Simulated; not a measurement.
# AlCl3 monolayer in a perpendicular field, part 3 of 3

What dipole does a perpendicular field induce in the AlCl3 monolayer, and does the gap follow? A positive field points along +c.

Plane-wave DFT, PBE-D3(BJ), built-in PAW.

So far, gap on the k-mesh (eV): step 2 (relaxing the slab) 5.53; step 3 (atoms held, field 0) 5.53; step 4 (atoms held, field 0.1 V/Å) 5.52.

**5. Atoms held, field -0.1 V/Å**

Contents of input.yaml:

```yaml
crystal:
  lattice:
    - [5.9507208041, 0.0, 0.0]
    - [-2.9753604021, 5.1534753872, 0.0]
    - [0.0, 0.0, 20.6694277412]
  atoms:
    - { symbol: Cl, position: [0.6420625481, 0.0, 0.4354256979] }
    - { symbol: Cl, position: [0.0, 0.6420625481, 0.4354256979] }
    - { symbol: Cl, position: [0.3579374519, 0.3579374519, 0.4354256979] }
    - { symbol: Al, position: [0.3333333333, 0.6666666667, 0.5] }
    - { symbol: Al, position: [0.6666666667, 0.3333333333, 0.5] }
    - { symbol: Cl, position: [0.3579374519, 0.0, 0.5645743021] }
    - { symbol: Cl, position: [0.0, 0.3579374519, 0.5645743021] }
    - { symbol: Cl, position: [0.6420625481, 0.6420625481, 0.5645743021] }
kpoints:
  mp_grid: { grid: [12, 12, 1] }
  band_path:
    path: [[0, 0, 0], [0.5, 0, 0], [0.33333333, 0.33333333, 0], [0, 0, 0]]
    npoints: 16
hamiltonian:
  xc: pbe
  dispersion: d3bj
scf:
  occupations: { method: fermi_dirac, width: 0.02585 }
  convergence: { dr2_threshold: 1.0e-10 }
efield:
  axis: 3
  dipole_correction: true
  ramp_position: 0.97
  ramp_width: 0.06
  amplitude: -0.1
output:
  write_potential: true
  write_density: true
  volumetric_format: npy
```

Started as:

```bash
$ dft run input.yaml --threads 2 --pin off --max-ram 3072MiB --backend cpu --events-out ev --progress --plain --runs-dir out
```

Numbers of over 12 decimals in the logs are rounded to 6 here.

What it wrote:

```text
[...]
Crystal: 8 atoms, lattice volume = 633.867 Å³
Basis set: ecut = 420 eV, 12333 PW (Γ)
Bands: 32, of which v1, the nominal top of the filled ones, is band 24 counted from 1 (23 counted from 0)
Symmetry: 6 space group operations
k-points: 19 of 144 (time reversal used)
[...]
k-point 0: bands = [... 20 lower, -5.3017, -5.3017, -5.1909, -5.1909, 0.4358, 0.5216, 2.0341, 2.2454, ... 4 higher]
  k-point 1: bands = [... 20 lower, -5.3714, -5.3459, -5.2280, -5.1799, 0.4517, 0.5817, 2.0918, 2.2928, ... 4 higher]
  k-point 2: bands = [... 20 lower, -5.6050, -5.3959, -5.2785, -5.1942, 0.4879, 0.7223, 2.1926, 2.4430, ... 4 higher]
  k-point 18: bands = [... 20 lower, -5.7181, -5.4338, -5.2362, -5.2362, 0.5315, 0.5315, 2.4842, 2.4842, ... 4 higher]
[key lines of the parts left out:]
SCF converged after 11 iterations
Free energy (F): -7565.364600 eV
Fermi energy:    -2.374959 eV
Dipole field:    D = -0.018608 V/Å  (p = -0.065183 e·Å, saw-weighted, corrected)
```

Elapsed: 13 s, on 2 threads of AMD EPYC 9R45, shared host; peak memory 0.92 GiB; 26 s of CPU time.

The dipole is -0.0652 e·Å, and the gap 5.523 eV.

**6. Response, atoms held**

This step: plane-wave DFT, PBE-D3(BJ), built-in PAW; response to a field along the normal, atoms held.

The dipoles give the slope, and the difference of two potentials shows where the field is screened.

This step gave:

```yaml
equivalent_conductor_thickness_p_eps_0ae: 3.846 Å
distance_between_the_outer_atoms: 2.669 Å
```

Dipole of the cell against applied field:

```
applied field (V/Å)  dipole of the cell (e·Å)
            -0.1000                   -0.0652
             0.0000                    4.5e-7
             0.1000                    0.0652
```

Local field over the applied field, running mean. From the potentials at -0.1 and 0.1 V/Å; running mean over 2.5 Å. The local field over applied field by z:

```
z (Å)  local field over applied field
  4.5                           1.000
  5.0                           0.999
  5.5                           0.996
  6.0                           0.985
  6.5                           0.952
  7.0                           0.870
  7.5                           0.730
  8.0                           0.562
  8.5                           0.403
  9.0                           0.300
  9.5                           0.255
 10.0                           0.235
 10.5                           0.232
 11.0                           0.247
 11.5                           0.279
 12.0                           0.360
 12.5                           0.504
 13.0                           0.674
 13.5                           0.828
 14.0                           0.931
 14.5                           0.977
 15.0                           0.993
 15.5                           0.998
 16.0                           0.999
 16.5                           1.000
```

Electrons, planar mean, per unit field. Induced electron density against z:

z (Å), induced electron density (e/Å³ per V/Å) and a bar from the least value:
```
     4.02    0.00000 ###############
     4.31    0.00000 ###############
     4.74    0.00000 ###############
     5.02    0.00000 ###############
     5.45    0.00001 ###############
     5.74    0.00003 ###############
     6.03    0.00006 ###############
     6.46    0.00019 ################
     6.75    0.00037 ################
     7.03    0.00071 ##################
     7.46    0.00171 ######################
     7.75    0.00275 ##########################
     8.18    0.00379 ##############################
     8.47    0.00283 ##########################
     8.76    0.00154 #####################
     9.19    0.00026 ################
     9.47   -0.00096 ###########
     9.76   -0.00244 #####
    10.19   -0.00111 ###########
    10.48    0.00111 ###################
    10.91    0.00244 #########################
    11.20    0.00096 ###################
    11.48   -0.00026 ##############
    11.91   -0.00154 #########
    12.20   -0.00283 ####
    12.49   -0.00379 
    12.92   -0.00275 ####
    13.21   -0.00171 ########
    13.64   -0.00071 ############
    13.92   -0.00037 ##############
    14.21   -0.00019 ##############
    14.64   -0.00006 ###############
    14.93   -0.00003 ###############
    15.21   -0.00001 ###############
    15.65    0.00000 ###############
    15.93    0.00000 ###############
    16.36    0.00000 ###############
    16.65    0.00000 ###############
```

The smaller of the gaps on the path and on the k-mesh, counted as 0 under 0.03 eV; in a wide-gap layer a fall can come from a state in the tilted vacuum. The gap stays at 5.52 eV for applied field from -0.1 to 0.1 V/Å.

By hand: between -0.1 and 0.1 V/Å the dipole changes by 0.1304 e·Å, a slope of 0.6518 e·Å²/V. A perfect conductor of thickness t has p = ε₀AEt, so t = 180.95 × 0.6518 / 30.667 = 3.85 Å (e/ε₀ = 180.95 V·Å, A in Å²).

The induced dipole is that of a conductor 3.85 Å thick.

**7. Outcome**

```
gap without field                          : 5.53 eV
ionisation energy, upper face              : 7.91 eV
electron affinity, upper face              : 2.38 eV
equivalent conductor thickness, atoms held : 3.85 Å
```

**Reading.** The induced dipole equals that of a perfect conductor 3.85 Å thick, while the outer atoms lie 2.67 Å apart; an out-of-plane ε follows only once a thickness t is chosen, by 1 − 1/ε = 3.85 Å / t. The gap stays within 0.01 eV of 5.53 eV over the fields run, up to 0.1 V/Å in size. Semilocal functionals give gaps that are too small, and excitons are not included.

[Logs are printed without paths, hosts, clocks, repeated set-up lines and the standing remarks that a program may print on its own settings, such as how far it seeks lower states.]

[Hosts, paths, dates, database ids (printed as entryN), source tags and the programs' standing remarks are cut or masked in the printed files.]

[Maps of the electrostatic potential energy from the program leave out the sawtooth potential of an applied field or a dipole correction, so their vacuum need not be flat; planar profiles and work functions include it.]
